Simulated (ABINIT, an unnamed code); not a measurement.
# WS2: vibrational entropy S against temperature, fitted and tested on a withheld row

System: WS2, 1 W and 2 S in the cell. Cell as run: a = 3.124, b = 3.124, c = 16.100 Å, angles 90.0, 90.0, 120.0°, 3 atoms. From the study “WS2 (P-6m2): from the cell to the phonon bands”.

Method: DFT LDA, scalar-relativistic, plane waves, PseudoDojo norm-conserving pseudopotentials (ABINIT 10.8.3). Settings shared by all rows: cutoff 29 Ha, 9×9×1 k-mesh, nonlocal form spherical harmonics, fixed occupations, 3×3×1 q-mesh, DOS mesh 17×17×1. These are harmonic frequencies at zero temperature: anharmonic shifts and linewidths and thermal expansion are left out. Spin-orbit coupling is left out, which can matter for the heavy elements here. A run in a second program is left out, since it treats the direction across the vacuum otherwise.

Harmonic thermodynamic functions per atom, summed over the density of states scaled to three modes an atom; melting is ignored.

Computed values, one withheld:

```
temperature (K)  vibrational entropy S (J/mol-atom/K)
              0                                  0.00
             50                                  1.74
            100                                  5.66
            200                                 14.75
            300                                 22.59
            400                                     ?
            500                                 34.01
            600                                 38.32
            700                                 42.02
            800                                 45.26
            900                                 48.13
           1000                                 50.71
```

**Question.** Choose a law, fit it, and give the withheld vibrational entropy S (temperature = 400 K).

**Law.** At high temperature the harmonic entropy is S = 3R [ln(T/θ₀) + 1] + b/T², with kθ₀ the geometric mean of ħω, so S − 3R ln T is a straight line in 1/T² (3R = 24.943 J/(mol K), T in K). Only rows from 300 K up are used. In symbols, S − 3R ln T = c0 + c1 (10⁴/T²), with vibrational entropy S in J/mol-atom/K.

**Fit.** Least squares on 7 rows: the means are 0.0338953 for 10⁴/T² and -121.132 for S − 3R ln T; the sums about the means are Sxx = 0.00758787 and Sxy = 0.143078. So c1 = Sxy/Sxx = 18.8561 and c0 = -121.132 − c1 × 0.0338953 = -121.772.

```
temperature (K)    10⁴/T²  S − 3R ln T  computed     fit  computed − fit
            300   0.11111    -119.6817     22.59  22.595          -0.005
            500      0.04    -121.0035     34.01  33.996           0.014
            600  0.027778    -121.2412     38.32  38.313           0.007
            700  0.020408    -121.3862     42.02  42.019           0.001
            800  0.015625    -121.4769     45.26  45.260           0.000
            900  0.012346    -121.5449     48.13  48.136          -0.006
           1000      0.01    -121.5929     50.71  50.719          -0.009
```

The intercept is 3R (1 − ln θ₀), so θ₀ = exp(1 − c0/3R) = 359 K, or 249 cm⁻¹.

**Prediction.** At temperature = 400 K, 10⁴/T² = 0.0625, the fit gives S − 3R ln T = -120.5935, so the law predicts 28.854 J/mol-atom/K. The computed value is 28.88 J/mol-atom/K, 0.026 above the prediction (0.1 % of it). The row lies between fitted rows, so this is an interpolation.

Wall times in the study that this comes from, which may hold more runs than are used here (ABINIT, LDA, WS2, 3 atoms, k-mesh 9×9×1, cutoff 29 Ha), on shared hosts:

| run | q-mesh | hardware | wall time |
| --- | --- | --- | --- |
| single point | – | 8 MPI ranks of AMD EPYC 9R45 (Zen 5) | 13 s |
| phonons by linear response | 3×3×1 | 8 MPI ranks of AMD EPYC 9R45 (Zen 5) | 5.1 min |
| phonon density of states | 3×3×1 | 1 thread of AMD EPYC 9R45 (Zen 5) | 0.62 s |

Each time is that of one step. Some steps read the files of earlier runs, which need not all be listed here.

[Host names and launcher messages were left out of these logs when they were recorded.]

[Logs are printed without paths, hosts, clocks, repeated set-up lines and the standing remarks that a program may print on its own settings, such as how far it seeks lower states.]

[Hosts, paths, dates, database ids (printed as entryN), source tags and the programs' standing remarks are cut or masked in the printed files.]
